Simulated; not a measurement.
# Simulated STM of Cu(310), part 3 of 4

What would an STM show on Cu(310) at several biases?

Plane-wave DFT, PBEsol, built-in PAW (the session's first sound run).

So far, work function, upper face (eV): step 2 (relaxing the slab) 4.44; step 3 (band densities for the images) 4.40.

## 4. Another functional: hamiltonian.xc = "r2scan"

This step: plane-wave DFT, r2SCAN, built-in PAW; Tersoff-Hamann images, but for the change named below.

The geometry is kept and the functional is r2SCAN; other changes against the main runs: but for the change named below files and cutoff 420 → 500.

File input.yaml:

```yaml
crystal:
  lattice:
    - [3.61, 0.0, 0.0]
    - [0.0, 5.70791118, 0.0]
    - [0.0, 0.0, 25.5618667649]
  atoms:
    - { symbol: Cu, position: [0.5, 0.9, 0.3325265748] }
    - { symbol: Cu, position: [0.0, 0.2, 0.3548563648] }
    - { symbol: Cu, position: [0.5, 0.5, 0.3771861548] }
    - { symbol: Cu, position: [0.0, 0.8, 0.3995159449] }
    - { symbol: Cu, position: [0.5, 0.1, 0.4218457349] }
    - { symbol: Cu, position: [0.0, 0.4017624682, 0.441431035] }
    - { symbol: Cu, position: [0.5, 0.7009324948, 0.4642779088] }
    - { symbol: Cu, position: [0.0, 0.001886805, 0.4860834735] }
    - { symbol: Cu, position: [0.5, 0.3030783589, 0.5075773835] }
    - { symbol: Cu, position: [0.0, 0.6008688201, 0.529219907] }
    - { symbol: Cu, position: [0.5, 0.9000892155, 0.5508673097] }
    - { symbol: Cu, position: [0.0, 0.2007727648, 0.5717910497] }
    - { symbol: Cu, position: [0.5, 0.5132534673, 0.5957207678] }
    - { symbol: Cu, position: [0.0, 0.8086602575, 0.6162931917] }
    - { symbol: Cu, position: [0.5, 0.1088381585, 0.6345944017] }
    - { symbol: Cu, position: [0.0, 0.4003708457, 0.6536281171] }
kpoints:
  mp_grid: { grid: [16, 12, 1] }
hamiltonian:
  xc: r2scan
scf:
  occupations: { method: fermi_dirac, width: 0.05 }
  convergence: { dr2_threshold: 1.0e-09 }
  n_extra_bands: 31
efield:
  axis: 3
  dipole_correction: true
  ramp_position: 0.97
  ramp_width: 0.06
output:
  band_densities: [{ e_range: [-0.4, 0] }, { e_range: [0, 0.4] }]
  write_potential: true
  write_density: true
  volumetric_format: npy
```

On the command line:

```sh
$ dft run input.yaml --threads 4 --pin off --max-ram 12288MiB --backend cpu --events-out ev --progress --plain --runs-dir out
```

Numbers of over 12 decimals in the logs are rounded to 6 here.

The program printed:

```text
[...]
Crystal: 16 atoms, lattice volume = 526.717 Å³
Basis set: ecut = 500 eV, 13433 PW (Γ), exchange–correlation on 108×180×768 points (64 copies of the dense FFT grid, shifted against one another)
Bands: 183, of which v1, the nominal top of the filled ones, is band 152 counted from 1 (151 counted from 0)
Symmetry: 2 space group operations
[...]
k-points: 63 of 192 (time reversal used)
[...]
SCF iter   1: F=—  HF=-106095.106963 eV  |F-HF|=—  |Δ(HF+E_count)|=         —  Δρ=2.56e-2  dr2=2.02e0  dr2_τ=1.44e-2  ethr=1.77e-3  p=-0.006 e·Å  D=-2.19e-3 V/Å  ΔV_dip=0.06 eV  dr2_dipole=2.79e-3  V_vac-E_F(+/−)=4.55/4.49 eV  ⟨swp⟩=6.5  Hψ=46265  notcnv=0  defer=884
[...]
SCF iter  19: F=-106094.802953 eV  HF=-106094.802953 eV  |F-HF|=7.28e-11  |Δ(HF+E_count)|=  1.46e-11  Δρ=1.69e-7  dr2=5.72e-10  dr2_τ=5.43e-13  ethr=1.00e-12  p=-0.008 e·Å  D=-2.77e-3 V/Å  ΔV_dip=0.07 eV  dr2_dipole=7.03e-11  V_vac-E_F(+/−)=4.27/4.20 eV  ⟨swp⟩=4.8  Hψ=28580  notcnv=0
SCF 1 converged in 19 iterations: F = -106094.802953 eV  dr2 = 5.72e-10
[...]
SCF converged after 19 iterations
an eigenvalue changed by more than its tolerance at an iteration that met the thresholds in force, so the SCF went on 2 times, its first undamped step at iteration 16: the last check found none over its tolerance
Free energy (F): -106094.802953 eV
[...]
Internal energy: -106094.765243 eV  (E = F + TS)
E sigma→0 (E₀):  -106094.784098 eV
Entropy (-TS):   -0.037711 eV (-2.357 meV/atom)
Fermi energy:    3.262108 eV
Dipole field:    D = -0.002760 V/Å  (p = -0.008034 e·Å, saw-weighted, corrected)
Work function:   Φ+ = 4.2724 eV   Φ− = 4.2018 eV
[...]
--- Band table (eV; the first three rows and the last of 63) ---
  k-point 0: bands = [... 148 lower, 1.8988, 1.9871, 2.5697, 2.6026, 3.3179, 3.9492, 4.0116, 5.2952, ... 27 higher]
  k-point 1: bands = [... 148 lower, 1.8891, 2.1692, 2.2599, 3.0143, 3.3141, 3.4943, 4.6347, 5.2444, ... 27 higher]
  k-point 2: bands = [... 148 lower, 1.8776, 1.9615, 2.7483, 2.8471, 3.2960, 3.8762, 4.6550, 5.2091, ... 27 higher]
  k-point 62: bands = [... 148 lower, 2.1533, 2.1907, 2.2569, 2.2585, 2.6376, 2.6473, 3.3109, 3.3334, ... 27 higher]
--- Band densities, each state counted as filled ---
  window                                       electrons  max residual (eV)  cut levels
  e_range: [-0.4, 0]                            1.750000             1.8e-6           0
  e_range: [0, 0.4]                             2.239583             4.2e-6           0
```

Elapsed: 8.7 min, on 4 threads of Intel Xeon Platinum 8488C (Sapphire Rapids), shared host; peak memory 8.9 GiB; 35 min of CPU time.

Numbers from this step:

* energy at zero smearing: -106094.7841 eV
* work function, upper face: 4.272 eV
* work function, lower face: 4.202 eV
* dipole along the normal: -0.008034 e·Å
* decay constant at -0.4 V: 1.197 Å⁻¹
* decay constant at +0.4 V: 1.080 Å⁻¹
* step between the vacuum levels: 0.07055 eV

Tip height over the top atom over a1 and a2. Constant current at the density 3.452e-05 e/Å^3, sample bias -0.4 V.

Ten even steps from '0' (2.76 Å) to '9' (3.20 Å):
```
111111111111111111111111111
000000000000000000000000000
000000000000000000000000000
110000000000000000000000001
111111100000000000000111111
222222211111000011111222222
443333322221111112222333334
555544443333222233334444555
666665555444444444455556666
777777666555555555566677777
888887777666666666677778888
999988887777666677778888999
999999888877777777888899999
999999988887777778888999999
999999988877777777888999999
999998888777777777788889999
888888877777666677777888888
777777776666666666667777777
666666665555555555556666666
555555554444444444445555555
444444333333333333333344444
222222222222222222222222222
111111111111111111111111111
```
Columns: a1 from 0 to 0.963; rows upwards: a2 from 0 to 0.978.

Tip height over the top atom over a1 and a2. Constant current at the density 1.190e-04 e/Å^3, sample bias +0.4 V.

Ten even steps from '_' (2.61 Å) to '@' (3.24 Å):
```
......................................................
______________________________________________________
______________________________________________________
______________________________________________________
................________________________..............
::::::::::::::::::....................::::::::::::::::
========----------------::::::::----------------======
++++++++++++++============================++++++++++++
******************++++++++++++++++++++****************
####################****************##################
%%%%%%%%%%%%%%%%%%####################%%%%%%%%%%%%%%%%
@@@@@@@@@@@@@@%%%%%%%%%%%%%%%%%%%%%%%%%%%%@@@@@@@@@@@@
@@@@@@@@@@@@@@@@@@@@%%%%%%%%%%%%%%%%@@@@@@@@@@@@@@@@@@
@@@@@@@@@@@@@@@@@@@@@@@@@@@@@@@@@@@@@@@@@@@@@@@@@@@@@@
@@@@@@@@@@@@@@@@@@@@@@@@@@@@@@@@@@@@@@@@@@@@@@@@@@@@@@
@@@@@@@@@@@@@@@@@@%%%%%%%%%%%%%%%%%%%%@@@@@@@@@@@@@@@@
%%%%%%%%%%%%%%%%%%%%%%%%%%%%%%%%%%%%%%%%%%%%%%%%%%%%%%
%%%%%%%%########################################%%%%%%
####************************************************##
++++++++++++++++++++++++++++++++++++++++++++++++++++++
======================================================
------------------------------------------------------
......................................................
```
Columns: a1 from 0 to 0.963; rows upwards: a2 from 0 to 0.978.

The work function comes to 4.27 eV, -0.12 eV from the first level.

## 5. Another functional: hamiltonian.xc = "rpbe"

This step: plane-wave DFT, RPBE, built-in PAW; Tersoff-Hamann images, but for the change named below.

The geometry is kept and the functional is RPBE; other changes against the main runs: but for the change named below files.

input.yaml, as its differences from that of step 4:

```diff
@@ -25,3 +25,3 @@
 hamiltonian:
-  xc: r2scan
+  xc: rpbe
 scf:
```

The program printed:

```text
[...]
Crystal: 16 atoms, lattice volume = 526.717 Å³
Basis set: ecut = 420 eV, 10259 PW (Γ)
Bands: 183, of which v1, the nominal top of the filled ones, is band 152 counted from 1 (151 counted from 0)
Symmetry: 2 space group operations
[...]
k-points: 63 of 192 (time reversal used)
[...]
SCF iter   1: F=—  HF=-106081.833314 eV  |F-HF|=—  |Δ(HF+E_count)|=         —  Δρ=6.44e-3  dr2=1.56e-1  ethr=1.77e-3  p=-0.006 e·Å  D=-2.19e-3 V/Å  ΔV_dip=0.06 eV  dr2_dipole=7.79e-3  V_vac-E_F(+/−)=4.09/4.04 eV  ⟨swp⟩=6.4  Hψ=45811  notcnv=0  defer=862
[...]
SCF iter  13: F=-106081.829519 eV  HF=-106081.829519 eV  |F-HF|=3.13e-9  |Δ(HF+E_count)|=   1.02e-8  Δρ=3.58e-7  dr2=4.36e-10  ethr=1.00e-12  p=-0.007 e·Å  D=-2.28e-3 V/Å  ΔV_dip=0.06 eV  dr2_dipole=5.03e-13  V_vac-E_F(+/−)=4.12/4.06 eV  ⟨swp⟩=14.5  Hψ=55382  notcnv=0
SCF 1 converged in 13 iterations: F = -106081.829519 eV  dr2 = 4.36e-10
[...]
SCF converged after 13 iterations
Free energy (F): -106081.829519 eV
[...]
Internal energy: -106081.789102 eV  (E = F + TS)
E sigma→0 (E₀):  -106081.809310 eV
Entropy (-TS):   -0.040417 eV (-2.526 meV/atom)
Fermi energy:    3.486885 eV
Dipole field:    D = -0.002283 V/Å  (p = -0.006644 e·Å, saw-weighted, corrected)
Work function:   Φ+ = 4.1194 eV   Φ− = 4.0610 eV
[...]
--- Band table (eV; the first three rows and the last of 63) ---
  k-point 0: bands = [... 148 lower, 2.2087, 2.2732, 2.8322, 2.8622, 3.5233, 4.1469, 4.2032, 5.4005, ... 27 higher]
  k-point 1: bands = [... 148 lower, 2.1990, 2.4475, 2.5334, 3.2477, 3.5348, 3.7004, 4.7990, 5.3744, ... 27 higher]
  k-point 2: bands = [... 148 lower, 2.1881, 2.2533, 2.9879, 3.0953, 3.5042, 4.0699, 4.8268, 5.3292, ... 27 higher]
  k-point 62: bands = [... 148 lower, 2.4406, 2.4773, 2.5381, 2.5398, 2.8977, 2.9072, 3.5442, 3.5650, ... 27 higher]
--- Band densities, each state counted as filled ---
  window                                       electrons  max residual (eV)  cut levels
  e_range: [-0.4, 0]                            1.812500             2.4e-6           0
  e_range: [0, 0.4]                             2.364583             1.1e-5           0
```

Run time: 3.9 min. Hardware: 4 threads; peak memory 6.5 GiB.

Numbers from this step:

- energy at zero smearing: -106081.8093 eV
- work function, upper face: 4.119 eV
- work function, lower face: 4.061 eV
- dipole along the normal: -0.006644 e·Å
- decay constant at -0.4 V: 1.146 Å⁻¹
- decay constant at +0.4 V: 1.023 Å⁻¹
- step between the vacuum levels: 0.05834 eV

Tip height over the top atom over a1 and a2. Constant current at the density 4.306e-05 e/Å^3, sample bias -0.4 V.

Ten even steps from '0' (2.72 Å) to '9' (3.23 Å):
```
1111111111111111111111111
0000000000000000000000000
0000000000000000000000000
1111111000000000000111111
2222222111100001111222222
4444333322211112223333444
5555554443333333344455555
7776666555444444555666677
8888777666555555666777888
9998888777666666777888899
9999988887777777788889999
9999998887777777788899999
9999998887777777788899999
9999888877777777778888999
8888887777666666777788888
7777776666665566666677777
6666655555555555555556666
4444444444444444444444444
3333333333333333333333333
2222222222222222222222222
```
Columns: a1 from 0 to 0.96; rows upwards: a2 from 0 to 0.95.

Tip height over the top atom over a1 and a2. Constant current at the density 1.575e-04 e/Å^3, sample bias +0.4 V.

Values in Å, 12 rows by 16 columns, each cell a mean:
```
2.61 2.61 2.61 2.61 2.61 2.61 2.61 2.61 2.61 2.61 2.61 2.61 2.61 2.61 2.61 2.61
2.63 2.63 2.62 2.62 2.61 2.60 2.59 2.59 2.58 2.59 2.59 2.60 2.61 2.62 2.63 2.63
2.75 2.75 2.74 2.73 2.71 2.69 2.68 2.67 2.66 2.67 2.68 2.70 2.72 2.73 2.74 2.75
2.94 2.94 2.93 2.91 2.89 2.87 2.86 2.84 2.84 2.85 2.86 2.88 2.90 2.92 2.93 2.94
3.09 3.09 3.08 3.06 3.04 3.03 3.01 3.00 2.99 3.00 3.01 3.03 3.05 3.07 3.08 3.09
3.20 3.20 3.19 3.17 3.16 3.14 3.12 3.11 3.11 3.11 3.13 3.14 3.16 3.18 3.19 3.20
3.26 3.25 3.24 3.23 3.22 3.20 3.19 3.18 3.17 3.18 3.19 3.21 3.22 3.24 3.25 3.25
3.25 3.24 3.24 3.22 3.21 3.20 3.19 3.18 3.18 3.18 3.19 3.20 3.22 3.23 3.24 3.24
3.19 3.18 3.18 3.17 3.16 3.15 3.14 3.13 3.13 3.13 3.14 3.15 3.16 3.17 3.18 3.19
3.06 3.05 3.05 3.04 3.04 3.03 3.02 3.02 3.02 3.02 3.03 3.03 3.04 3.05 3.05 3.06
2.90 2.90 2.89 2.89 2.89 2.89 2.89 2.89 2.89 2.89 2.89 2.89 2.89 2.89 2.90 2.90
2.73 2.73 2.73 2.73 2.74 2.74 2.74 2.74 2.74 2.74 2.74 2.74 2.74 2.73 2.73 2.73
```
Columns: a1 from 0 to 0.96; rows upwards: a2 from 0 to 0.95.

The work function comes to 4.12 eV, -0.28 eV from the first level.

## 6. The same run with other settings

This step: plane-wave DFT, PBEsol, built-in PAW; Tersoff-Hamann images.

A run with a changed input: it repeats the earlier run that gave the images with kpoints.mp_grid.grid from [16, 12, 1] to [4, 3, 1]; its output block differs too.

input.yaml, as its differences from that of step 5:

```diff
@@ -23,5 +23,5 @@
 kpoints:
-  mp_grid: { grid: [16, 12, 1] }
+  mp_grid: { grid: [4, 3, 1] }
 hamiltonian:
-  xc: rpbe
+  xc: pbesol
 scf:
```

The program printed:

```text
[...]
Crystal: 16 atoms, lattice volume = 526.717 Å³
Basis set: ecut = 420 eV, 10259 PW (Γ)
Bands: 183, of which v1, the nominal top of the filled ones, is band 152 counted from 1 (151 counted from 0)
Symmetry: 2 space group operations
[...]
k-points: 6 of 12 (time reversal used)
[...]
SCF iter   1: F=—  HF=-105415.351075 eV  |F-HF|=—  |Δ(HF+E_count)|=         —  Δρ=1.17e-2  dr2=4.59e-1  ethr=1.77e-3  p=-0.006 e·Å  D=-2.19e-3 V/Å  ΔV_dip=0.06 eV  dr2_dipole=7.33e-3  V_vac-E_F(+/−)=4.36/4.30 eV  ⟨swp⟩=6.5  Hψ=4369  notcnv=0  defer=82
[...]
SCF iter  13: F=-105415.272383 eV  HF=-105415.272383 eV  |F-HF|=2.52e-9  |Δ(HF+E_count)|=  4.51e-10  Δρ=2.61e-7  dr2=2.43e-10  ethr=1.00e-12  p=-0.008 e·Å  D=-2.67e-3 V/Å  ΔV_dip=0.07 eV  dr2_dipole=2.31e-16  V_vac-E_F(+/−)=4.39/4.32 eV  ⟨swp⟩=16.3  Hψ=5814  notcnv=0
SCF 1 converged in 13 iterations: F = -105415.272383 eV  dr2 = 2.43e-10
[...]
SCF converged after 13 iterations
Free energy (F): -105415.272383 eV
[...]
Internal energy: -105415.254888 eV  (E = F + TS)
E sigma→0 (E₀):  -105415.263635 eV
Entropy (-TS):   -0.017495 eV (-1.093 meV/atom)
Fermi energy:    3.167935 eV
Dipole field:    D = -0.002673 V/Å  (p = -0.007780 e·Å, saw-weighted, corrected)
Work function:   Φ+ = 4.3900 eV   Φ− = 4.3217 eV
[...]
--- Band table (eV; the first three rows and the last of 6) ---
  k-point 0: bands = [... 148 lower, 1.9815, 2.0209, 2.5774, 2.6089, 3.2554, 3.8771, 3.9336, 5.1809, ... 27 higher]
  k-point 1: bands = [... 148 lower, 1.9409, 2.0843, 2.1811, 3.2986, 3.7514, 4.0801, 5.1112, 5.2299, ... 27 higher]
  k-point 2: bands = [... 148 lower, 2.4269, 2.4349, 2.6115, 2.9759, 3.0711, 3.8758, 3.9311, 4.3718, ... 27 higher]
  k-point 5: bands = [... 148 lower, 2.2244, 2.2337, 2.5611, 2.5644, 2.8133, 2.8315, 3.5237, 3.5397, ... 27 higher]
--- Band densities, each state counted as filled ---
  window                                       electrons  max residual (eV)  cut levels
  e_range: [-0.4, 0]                            1.666667             2.4e-6           0
  e_range: [0, 0.4]                             1.833333             1.2e-5           0
```

Elapsed: 23 s, on 4 threads; peak memory 2.2 GiB.

| quantity | this run | earlier run | difference |
| --- | --- | --- | --- |
| work function, upper face (eV) | 4.390 | 4.396 | -0.0063 |
| work function, lower face (eV) | 4.322 | 4.332 | -0.010 |
| dipole along the normal (e·Å) | -0.007780 | -0.007342 | -4.4e-4 |
| decay constant at -0.4 V (Å⁻¹) | 1.253 | 1.192 | 0.060 |
| corrugation at -0.4 V, setpoint from 3 Å (Å) | 0.9046 | 0.4851 | 0.42 |
| decay constant at +0.4 V (Å⁻¹) | 1.071 | 1.071 | 2.0e-4 |
| corrugation at +0.4 V, setpoint from 3 Å (Å) | 0.8097 | 0.6605 | 0.15 |

What moves beyond 0.01 in its unit (for the dipole 0.5 % and 5e-5 e·Å, for corrugations under 0.1 Å a tenth of their size): corrugation at -0.4 V, setpoint from 3 Å (+0.419 Å), corrugation at +0.4 V, setpoint from 3 Å (+0.149 Å), dipole along the normal (-0.000438 e·Å), decay constant at -0.4 V (+0.0603 Å⁻¹) and work function, lower face (-0.0102 eV).

The change shows in the results, which are not taken further.

(Continued in part 4 of 4.)

[Logs are printed without paths, hosts, clocks, repeated set-up lines and the standing remarks that a program may print on its own settings, such as how far it seeks lower states.]

[Hosts, paths, dates, database ids (printed as entryN), source tags and the programs' standing remarks are cut or masked in the printed files.]
